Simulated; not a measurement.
# How the conductance of TiC/AlN/NbN changes with thickness, part 3 of 6

Aim: the conductance of TiC/AlN/NbN junctions as the barrier thickens. The lower electrode is TiC rock salt(001), the upper one NbN rock salt(001); the barrier is AlN zinc blende(001) (Al and N faces). In the first transport cell, after relaxation, the nearest pair of electrode and barrier is C–Al at 2.53 Å, at a slant, at the lower face and Nb–N at 2.16 Å, at a slant, at the upper one. All share a net of side 3.087 Å, which strains the lower electrode by +0.8 %, the upper one by -1.2 % and the barrier by -0.8 %, against typed lattice constants near PBE's. The first steps treat the bulk electrodes alone.

PBE DFT, plane waves, PAW files (the session's first sound run).

So far. Step 4 (Relaxing the interfaces): The largest force component on a free atom ends at 0.0096 eV/Å. At one or more of this run's solves the program warned of density in the dipole ramp over its bound, where dipole, forces and levels can be off.

## Step 5: Transmission over a wide range of energy

This step: PBE DFT, plane waves, PAW files; ballistic transmission by layer matching between semi-infinite leads.

System of this step: TiC/AlN/NbN. The cell holds 56 atoms: 12 C, 12 Ti, 4 Al, 16 N and 12 Nb. Cell: a = 3.087 Å, b = 3.087 Å, c = 74.054 Å, α = 90.0°, β = 90.0°, γ = 90.0°. Regions: left electrode, 24 atoms (12 C and 12 Ti); barrier, 8 atoms (4 Al and 4 N); right electrode, 24 atoms (12 N and 12 Nb). Vacuum lies along c.

The relaxed core is set between ideal electrode layers (this cell holds 8 atomic planes between the electrodes; where that differs from the relaxed slab, whole periods were copied in or cut out without a new relaxation), which the solver continues as semi-infinite leads. A wide energy window on a coarse mesh (12×12) shows where the Fermi level lies against the barrier's bands; the projected density of states shows how far the metals' states reach in.

The input, input.yaml:

```yaml
crystal:
  lattice:
    - [3.087, 0.0, 0.0]
    - [0.0, 3.087, 0.0]
    - [0.0, 0.0, 74.0538464676]
  atoms:
    - { symbol: C, position: [0.5, 0.5, 0.0945258124] }
    - { symbol: Ti, position: [0.0, 0.0, 0.0945258124] }
    - { symbol: C, position: [0.0, 0.0, 0.1236758643] }
    - { symbol: Ti, position: [0.5, 0.5, 0.1236758643] }
    - { symbol: C, position: [0.5, 0.5, 0.1528259161] }
    - { symbol: Ti, position: [0.0, 0.0, 0.1528259161] }
    - { symbol: C, position: [0.0, 0.0, 0.181975968] }
    - { symbol: Ti, position: [0.5, 0.5, 0.181975968] }
    - { symbol: C, position: [0.5, 0.5, 0.2111260199] }
    - { symbol: Ti, position: [0.0, 0.0, 0.2111260199] }
    - { symbol: C, position: [0.0, 0.0, 0.2402760717] }
    - { symbol: Ti, position: [0.5, 0.5, 0.2402760717] }
    - { symbol: C, position: [0.5, 0.5, 0.2694261236] }
    - { symbol: Ti, position: [0.0, 0.0, 0.2694261236] }
    - { symbol: C, position: [0.0, 0.0, 0.2985761754] }
    - { symbol: Ti, position: [0.5, 0.5, 0.2985761754] }
    - { symbol: C, position: [0.5, 0.5, 0.3277262273] }
    - { symbol: Ti, position: [0.0, 0.0, 0.3277262273] }
    - { symbol: C, position: [0.0, 0.0, 0.3568762791] }
    - { symbol: Ti, position: [0.5, 0.5, 0.3568762791] }
    - { symbol: C, position: [0.5, 0.5, 0.386026331] }
    - { symbol: Ti, position: [0.0, 0.0, 0.386026331] }
    - { symbol: C, position: [0.0, 0.0, 0.4175311692] }
    - { symbol: Ti, position: [0.5, 0.5, 0.4139774959] }
    - { symbol: Al, position: [0.5, 0.0, 0.4446851064] }
    - { symbol: "N", position: [0.0, 0.0, 0.4601637271] }
    - { symbol: Al, position: [0.0, 0.5, 0.4751601577] }
    - { symbol: "N", position: [0.5, 0.5, 0.4900815621] }
    - { symbol: Al, position: [0.5, 0.0, 0.5051349553] }
    - { symbol: "N", position: [0.0, 0.0, 0.5200604113] }
    - { symbol: Al, position: [0.0, 0.5, 0.5351405892] }
    - { symbol: "N", position: [0.5, 0.5, 0.5497437435] }
    - { symbol: "N", position: [0.0, 0.5, 0.5779904787] }
    - { symbol: Nb, position: [0.5, 0.0, 0.5701396167] }
    - { symbol: "N", position: [0.5, 0.0, 0.6052371424] }
    - { symbol: Nb, position: [0.0, 0.5, 0.6052371424] }
    - { symbol: "N", position: [0.0, 0.5, 0.6352608469] }
    - { symbol: Nb, position: [0.5, 0.0, 0.6352608469] }
    - { symbol: "N", position: [0.5, 0.0, 0.6652845515] }
    - { symbol: Nb, position: [0.0, 0.5, 0.6652845515] }
    - { symbol: "N", position: [0.0, 0.5, 0.695308256] }
    - { symbol: Nb, position: [0.5, 0.0, 0.695308256] }
    - { symbol: "N", position: [0.5, 0.0, 0.7253319605] }
    - { symbol: Nb, position: [0.0, 0.5, 0.7253319605] }
    - { symbol: "N", position: [0.0, 0.5, 0.755355665] }
    - { symbol: Nb, position: [0.5, 0.0, 0.755355665] }
    - { symbol: "N", position: [0.5, 0.0, 0.7853793695] }
    - { symbol: Nb, position: [0.0, 0.5, 0.7853793695] }
    - { symbol: "N", position: [0.0, 0.5, 0.815403074] }
    - { symbol: Nb, position: [0.5, 0.0, 0.815403074] }
    - { symbol: "N", position: [0.5, 0.0, 0.8454267786] }
    - { symbol: Nb, position: [0.0, 0.5, 0.8454267786] }
    - { symbol: "N", position: [0.0, 0.5, 0.8754504831] }
    - { symbol: Nb, position: [0.5, 0.0, 0.8754504831] }
    - { symbol: "N", position: [0.5, 0.0, 0.9054741876] }
    - { symbol: Nb, position: [0.0, 0.5, 0.9054741876] }
kpoints:
  mp_grid: { grid: [10, 10, 1] }
scf:
  occupations: { method: fermi_dirac, width: 0.1 }
  max_iter: 150
hamiltonian:
  xc: pbe
output:
  transmission:
    kmesh: [12, 12]
    e_range: [-4, 2]
    de: 0.1
    leads: [[10, 12], [44, 46]]
  dos: { projected: true, e_range: [-6, 5], de: 0.05 }
  write_potential: true
  write_density: true
  volumetric_format: npy
  elf: true
```

The run is started by

```
> dft run input.yaml --threads 4 --pin off --max-ram 10240MiB --backend cpu --events-out ev --progress --plain --runs-dir out
```

Numbers of over 12 decimals in the logs are rounded to 6 here.

The program printed:

```text
[...]
Crystal: 56 atoms, lattice volume = 705.701 Å³
Basis set: ecut = 420 eV, 13879 PW (Γ)
Bands: 276, of which v1, the nominal top of the filled ones, is band 220 counted from 1 (219 counted from 0)
Symmetry: 4 space group operations
[...]
k-points: 36 of 100
[...]
SCF iter   1: F=—  HF=-95978.356968 eV  |F-HF|=—  |Δ(HF+E_count)|=         —  Δρ=6.91e-3  dr2=7.74e1  ethr=1.77e-3  ⟨swp⟩=7.7  Hψ=45669  notcnv=0  defer=3
[...]
SCF iter  10: F=-95978.156365 eV  HF=-95978.156365 eV  |F-HF|=7.57e-9  |Δ(HF+E_count)|=   5.41e-8  Δρ=1.40e-6  dr2=2.16e-8  ethr=2.27e-11  ⟨swp⟩=14.9  Hψ=29829  notcnv=0
SCF 1 converged in 10 iterations: F = -95978.156365 eV  dr2 = 2.16e-8
[...]
transmission: 315 of 3136 steps passed
transmission: 631 of 3136 steps passed
[...]
transmission: 3136 of 3136 steps passed
WARN: The output density's exchange-correlation potential varies sharply where the density is thin. Do not read a vacuum level from v_tot or v_xc, or from such a field of the output density. On a cell that repeats whose density bears no net charge and no dipole along the vacuum's axis use v_es (v_loc + v_h of the components); under efield.dipole_correction with no amplitude use v_es + v_field, which holds any externa [...]
SCF converged after 10 iterations
Free energy (F): -95978.156365 eV
[...]
Internal energy: -95977.594515 eV  (E = F + TS)
E sigma→0 (E₀):  -95977.875440 eV
Entropy (-TS):   -0.561850 eV (-10.033 meV/atom)
Fermi energy:    12.882624 eV
[...]
--- Band table (eV; the first three rows and the last of 36) ---
  k-point 0: bands = [... 216 lower, 12.5135, 12.5868, 12.5904, 12.6422, 12.6434, 12.7271, 12.7285, 12.7812, ... 52 higher]
  k-point 1: bands = [... 216 lower, 12.2845, 12.3470, 12.3864, 12.5328, 12.5560, 12.5815, 12.6351, 12.7603, ... 52 higher]
  k-point 2: bands = [... 216 lower, 11.8807, 11.9047, 11.9220, 12.0586, 12.0969, 12.1239, 12.1680, 12.2684, ... 52 higher]
  k-point 35: bands = [... 216 lower, 12.3404, 12.3405, 12.5276, 12.5790, 12.5818, 12.6212, 12.6894, 13.0660, ... 52 higher]
--- Transmission ---
  basis      : 89 plane waves across, 64 finite elements along
  points     : 49, standing for a mesh of 12 x 12
  energies   : 61 from -4.000000 to 2.000000 eV about the Fermi level, 0.100000 eV apart; the leads are filled to 0.000000 eV, and channels, transmission and decay are at 0.000000 eV
  crystal 0  : C1Ti1, at the sites [10, 12], period 2.1587 Å, over 23.75 Å; its Hamiltonian steps by up to 1.2 meV
    offset         : up to 0.0000 Å between an atom of the period and one for which it stands
    channels       : 3.472222e-1 a spin
    conductance    : none, the energies end too early or step too widely for 300 K: set another output.transmission.e_range or a lower de, or, where they end at an eighth of basis.ecutwfc, a higher one
    slowest decay  : 0.0577 /Å at (0.3333, 0.4167)
  crystal 1  : N1Nb1, at the sites [44, 46], period 2.2234 Å, over 24.46 Å; its Hamiltonian steps by up to 7.2 meV
[...]
channels       : 1.958333e0 a spin
[...]
slowest decay  : 0.0160 /Å at (0.4167, 0.3333)
  junction   : crystal 0 to crystal 1, 18.17 to 54.13 Å
    transmission   : 2.787169e-5 a spin
[...]
```

Run time: 15 min. Hardware: 4 threads of Arm Neoverse V1, shared host; peak memory 9.1 GiB; 60 min of CPU time.

Reading the cycles: dr2 is the Hartree energy of the density residual (eV), the measure of convergence; HF is the Harris–Foulkes estimate of the energy, which meets the free energy F at convergence.

Numbers from this step:

* free energy: -95978.1564 eV
* Fermi energy: 12.88 eV
* level to which the leads are filled: 0 eV from the Fermi level
* transmission at the Fermi level (a spin, zone mean): 2.79e-5
* channels of the lower lead: 0.3472
* channels of the upper lead: 1.958
* potential step in the lower lead: 1.2 meV
* potential step in the upper lead: 7.2 meV

One spin. The transmission, zone mean by energy, zero at the Fermi level:

```csv
energy (eV),"transmission, zone mean"
-4.00,5.0e-4
-3.90,0.0260
-3.80,0.00938
-3.70,0.00729
-3.50,0.0102
-3.40,0.00699
-3.20,0.00659
-3.00,0.0611
-2.90,0.0662
-2.70,0.0475
-2.50,0.0723
-2.40,0.0663
-2.20,0.0329
-2.10,0.0375
-1.90,0.00626
-1.70,8.2e-4
-1.60,3.9e-4
-1.40,1.7e-4
-1.20,8.4e-5
-1.10,1.6e-4
-0.90,3.5e-4
-0.80,4.6e-4
-0.60,3.7e-4
-0.40,0.00397
-0.30,3.6e-4
-0.10,2.0e-5
0.00,2.8e-5
0.10,3.6e-5
0.20,1.3e-4
0.40,5.6e-5
0.50,8.0e-5
0.70,1.0e-4
0.90,1.4e-4
1.00,0.00123
1.20,2.7e-4
1.40,1.4e-4
1.50,1.7e-4
1.70,1.7e-4
1.80,1.4e-4
2.00,0.00170
```

One spin. Table of open channels, zone mean by energy, zero at the Fermi level:

```csv
energy (eV),lower lead,upper lead
-4.00,1.39,0.236
-3.80,1.26,0.264
-3.70,1.07,0.264
-3.50,0.931,0.319
-3.40,0.833,0.312
-3.20,0.743,0.382
-3.00,1.27,0.521
-2.90,1.58,0.549
-2.70,1.70,0.632
-2.50,2.34,0.632
-2.40,2.87,0.799
-2.20,2.12,0.882
-2.10,2.31,0.986
-1.90,1.81,1
-1.70,1.65,1.08
-1.60,1.67,1.19
-1.40,1.25,1.36
-1.20,1.22,1.28
-1.10,1.22,1.36
-0.90,0.972,1.44
-0.80,0.806,1.58
-0.60,0.722,1.64
-0.40,0.556,1.86
-0.30,0.444,1.89
-0.10,0.264,1.70
0.00,0.347,1.96
0.10,0.458,1.93
0.20,0.542,2.04
0.40,0.431,2.18
0.50,0.542,2.07
0.70,0.722,2.04
0.90,0.826,2.57
1.00,0.771,2.65
1.20,1.08,2.65
1.40,0.993,2.51
1.50,1.05,2.68
1.70,1.42,2.66
1.80,1.21,2.60
2.00,1.40,2.10
```

Transmission over k1 and k2. At 0.0000 eV from the Fermi level; zeros and values more than six decades under the largest are shown at that floor.

log10 of the mean of each cell; the least values stand at a floor. Values, 12 rows by 12 columns:
```
-8.7 -5.1 -8.7 -8.7 -8.7 -8.7 -8.7 -8.7 -8.7 -8.7 -8.7 -5.1
-8.7 -8.7 -5.8 -4.7 -8.7 -8.7 -8.7 -8.7 -8.7 -4.7 -5.8 -8.7
-8.7 -8.7 -4.1 -4.3 -8.7 -8.7 -8.7 -8.7 -8.7 -4.3 -4.1 -8.7
-8.7 -8.7 -8.7 -8.7 -4.3 -8.7 -8.7 -8.7 -4.3 -8.7 -8.7 -8.7
-8.7 -8.7 -8.7 -8.7 -8.7 -4.1 -3.6 -4.1 -8.7 -8.7 -8.7 -8.7
-8.7 -8.7 -8.7 -8.7 -8.7 -3.6 -2.7 -3.6 -8.7 -8.7 -8.7 -8.7
-8.7 -8.7 -8.7 -8.7 -8.7 -4.1 -3.6 -4.1 -8.7 -8.7 -8.7 -8.7
-8.7 -8.7 -8.7 -8.7 -4.3 -8.7 -8.7 -8.7 -4.3 -8.7 -8.7 -8.7
-8.7 -8.7 -4.1 -4.3 -8.7 -8.7 -8.7 -8.7 -8.7 -4.3 -4.1 -8.7
-8.7 -8.7 -5.8 -4.7 -8.7 -8.7 -8.7 -8.7 -8.7 -4.7 -5.8 -8.7
-8.7 -5.1 -8.7 -8.7 -8.7 -8.7 -8.7 -8.7 -8.7 -8.7 -8.7 -5.1
-8.7 -8.7 -8.7 -8.7 -8.7 -8.7 -8.7 -8.7 -8.7 -8.7 -8.7 -8.7
```
Columns: k1 (b1) from -0.5 to 0.417; rows upwards: k2 (b2) from -0.5 to 0.417.

Open channels of the lower lead over k1 and k2. At 0.0000 eV from the Fermi level.

Values, 12 rows by 12 columns:
```
0.00 1.00 0.00 0.00 0.00 0.00 0.00 0.00 0.00 0.00 0.00 1.00
0.00 0.00 1.00 1.00 0.00 0.00 0.00 0.00 0.00 1.00 1.00 0.00
0.00 0.00 1.00 1.00 0.00 0.00 0.00 0.00 0.00 1.00 1.00 0.00
0.00 0.00 0.00 0.00 1.00 0.00 0.00 0.00 1.00 0.00 0.00 0.00
0.00 0.00 0.00 0.00 0.00 2.00 3.00 2.00 0.00 0.00 0.00 0.00
0.00 0.00 0.00 0.00 0.00 3.00 4.00 3.00 0.00 0.00 0.00 0.00
0.00 0.00 0.00 0.00 0.00 2.00 3.00 2.00 0.00 0.00 0.00 0.00
0.00 0.00 0.00 0.00 1.00 0.00 0.00 0.00 1.00 0.00 0.00 0.00
0.00 0.00 1.00 1.00 0.00 0.00 0.00 0.00 0.00 1.00 1.00 0.00
0.00 0.00 1.00 1.00 0.00 0.00 0.00 0.00 0.00 1.00 1.00 0.00
0.00 1.00 0.00 0.00 0.00 0.00 0.00 0.00 0.00 0.00 0.00 1.00
2.00 0.00 0.00 0.00 0.00 0.00 0.00 0.00 0.00 0.00 0.00 0.00
```
Columns: k1 (b1) from -0.5 to 0.417; rows upwards: k2 (b2) from -0.5 to 0.417.

Open channels of the upper lead over k1 and k2. At 0.0000 eV from the Fermi level.

Values, 12 rows by 12 columns:
```
2.00 2.00 0.00 2.00 2.00 1.00 1.00 1.00 2.00 2.00 0.00 2.00
0.00 0.00 2.00 2.00 3.00 2.00 3.00 2.00 3.00 2.00 2.00 0.00
2.00 2.00 2.00 3.00 0.00 4.00 2.00 4.00 0.00 3.00 2.00 2.00
2.00 2.00 3.00 0.00 4.00 2.00 2.00 2.00 4.00 0.00 3.00 2.00
2.00 1.00 2.00 4.00 2.00 3.00 3.00 3.00 2.00 4.00 2.00 1.00
0.00 1.00 3.00 2.00 2.00 3.00 4.00 3.00 2.00 2.00 3.00 1.00
2.00 1.00 2.00 4.00 2.00 3.00 3.00 3.00 2.00 4.00 2.00 1.00
2.00 2.00 3.00 0.00 4.00 2.00 2.00 2.00 4.00 0.00 3.00 2.00
2.00 2.00 2.00 3.00 0.00 4.00 2.00 4.00 0.00 3.00 2.00 2.00
0.00 0.00 2.00 2.00 3.00 2.00 3.00 2.00 3.00 2.00 2.00 0.00
2.00 2.00 0.00 2.00 2.00 1.00 1.00 1.00 2.00 2.00 0.00 2.00
2.00 2.00 0.00 2.00 2.00 2.00 0.00 2.00 2.00 2.00 0.00 2.00
```
Columns: k1 (b1) from -0.5 to 0.417; rows upwards: k2 (b2) from -0.5 to 0.417.

Projected DOS an atom over height of the atomic layer and energy from the Fermi level. Layers: TiC TiC TiC TiC TiC TiC TiC TiC TiC TiC TiC TiC Al N Al N Al N Al N Nb N NbN NbN NbN NbN NbN NbN NbN NbN NbN NbN NbN; projections on atoms miss part of the total, and the computed bands can run out at the top of the range; a column is the mean of 3 neighbouring layers, the last of those left over.

Values in states/eV, 22 rows by 11 columns, each cell a mean:
```
0.87 0.70 0.69 0.66 0.06 0.01 0.71 0.89 0.95 0.97 1.15
0.55 0.41 0.43 0.45 0.05 0.01 0.59 0.73 1.12 1.13 1.04
0.49 0.48 0.46 0.47 0.05 0.00 0.36 0.63 0.91 0.92 0.99
0.35 0.34 0.34 0.35 0.07 0.00 0.21 0.44 0.66 0.65 0.77
0.23 0.20 0.21 0.28 0.15 0.01 0.25 0.39 0.52 0.52 0.61
0.16 0.16 0.16 0.21 0.17 0.01 0.36 0.38 0.51 0.49 0.62
0.13 0.13 0.13 0.20 0.21 0.02 0.50 0.35 0.47 0.47 0.56
0.35 0.25 0.23 0.26 0.18 0.02 0.24 0.29 0.39 0.39 0.45
0.40 0.30 0.28 0.32 0.10 0.01 0.08 0.24 0.39 0.41 0.37
0.61 0.43 0.45 0.42 0.05 0.01 0.05 0.17 0.26 0.26 0.26
0.82 0.57 0.57 0.70 0.11 0.18 0.04 0.19 0.30 0.27 0.29
1.21 0.99 0.96 1.01 0.41 1.03 0.36 0.21 0.22 0.25 0.19
1.21 1.34 1.37 1.18 0.59 1.25 0.77 0.47 0.22 0.21 0.21
0.88 1.24 1.20 1.15 0.58 1.00 0.81 0.36 0.16 0.16 0.13
0.44 0.45 0.49 0.50 0.51 0.98 0.61 0.29 0.10 0.09 0.09
0.58 0.52 0.51 0.55 0.48 0.78 0.43 0.29 0.11 0.10 0.10
0.56 0.63 0.64 0.60 0.42 0.53 0.43 0.30 0.07 0.06 0.12
0.38 0.53 0.52 0.47 0.44 0.47 0.50 0.56 0.20 0.19 0.35
0.21 0.29 0.30 0.27 0.33 0.39 0.46 0.59 0.27 0.28 0.54
0.11 0.17 0.16 0.21 0.35 0.43 0.55 0.68 0.42 0.43 0.70
0.03 0.08 0.09 0.11 0.29 0.33 0.42 0.75 0.64 0.65 0.88
0.00 0.01 0.01 0.04 0.44 0.52 0.45 1.11 1.22 1.20 1.16
```
Columns: height of the atomic layer (Å) from 9.16 to 64.8 (not evenly spaced); rows upwards: energy from the Fermi level (eV) from -6 to 2.2.

Valence density in the ca plane at fractional y = 0.000, with atoms of Ti and C and Al and N and Nb within 0.2 Å of it. It is the smooth field of the valence electrons, not physical close to the nuclei.

Ten steps, logarithmic in the rise over the least value, from '0' (0.00 × 1e0 e/Å³) to '9' (9.76 × 1e0 e/Å³), each cell a mean:
```
00000000000000001589863456543689853456543699
00000000000000001356632345432366532345432367
00000000000000001123222233322223222233322223
00000000000000001122211122221122211222211222
00000000000000001122221222221222211222221222
00000000000000001234422334332234322334332244
00000000000000001478753455543578743455543578
00000000000000002699964566654699964566644799
```
Columns run along c (16.0 Å, from fractional 0.00 to 0.22 of the cell), rows up along a (3.1 Å). Atoms in or near the plane, at fractional coordinates: Ti at (0.09, 0.00), C at (0.12, 0.00), Ti at (0.15, 0.00), C at (0.18, 0.00), Ti at (0.21, 0.00).

Electrostatic potential energy in the ca plane at fractional y = 0.000, with atoms of Ti and C and Al and N and Nb within 0.2 Å of it. With pseudopotentials it is smooth inside the atoms' cores, unlike the true potential.

Ten even steps from '0' (-26 eV) to '9' (17 eV), each cell a mean:
```
99999999999999997300037710177300047610177300
99999999999999998632368875788632368875788632
99999999999999999887789999999877789999999877
99999999999999999999999999999999999999999999
99999999999999999998899999999988899999999988
99999999999999999765579988899754689988899754
99999999999999998410148841488410158731487410
99999999999999987300027600067200037500066200
```
Columns run along c (16.0 Å, from fractional 0.00 to 0.22 of the cell; values clipped at the 3rd and 97th percentile), rows up along a (3.1 Å). Atoms in or near the plane, at fractional coordinates: Ti at (0.09, 0.00), C at (0.12, 0.00), Ti at (0.15, 0.00), C at (0.18, 0.00), Ti at (0.21, 0.00).

ELF in the ca plane at fractional y = 0.000, with atoms of Ti and C and Al and N and Nb within 0.2 Å of it. It is the smooth field of the valence electrons, not physical close to the nuclei.

Ten even steps from '0' (0.02) to '9' (0.87), each cell a mean:
```
48547725536338746852269748851000279847962012
48888612453137899863269998620011159998730011
25666410000124666663005764200011004775200011
12222211122222223551000110000010000121000000
23443211111223444562001432000010000442100000
37888510221036888764138986410011027997510011
48878724665137878863279988741001279988851011
58316736316438513752269517962000279615972112
```
Columns run along c (16.0 Å, from fractional 0.34 to 0.56 of the cell), rows up along a (3.1 Å). Atoms in or near the plane, at fractional coordinates: C at (0.36, 0.00), Ti at (0.39, 0.00), C at (0.42, 0.00), Al at (0.44, 0.50), N at (0.46, 0.00), Al at (0.51, 0.50), N at (0.52, 0.00).

At the Fermi level the transmission is 2.8e-5, as a zone mean for one spin on this coarse mesh. At the Fermi level the layers of this cell's barrier hold from 0.0036 to 0.30 states an eV and atom. In the worse lead the potential repeats within 7.2 meV, which the program lets pass.

(Continued in part 4 of 6.)

[Logs are printed without paths, hosts, clocks, repeated set-up lines and the standing remarks that a program may print on its own settings, such as how far it seeks lower states.]

[Hosts, paths, dates, database ids (printed as entryN), source tags and the programs' standing remarks are cut or masked in the printed files.]
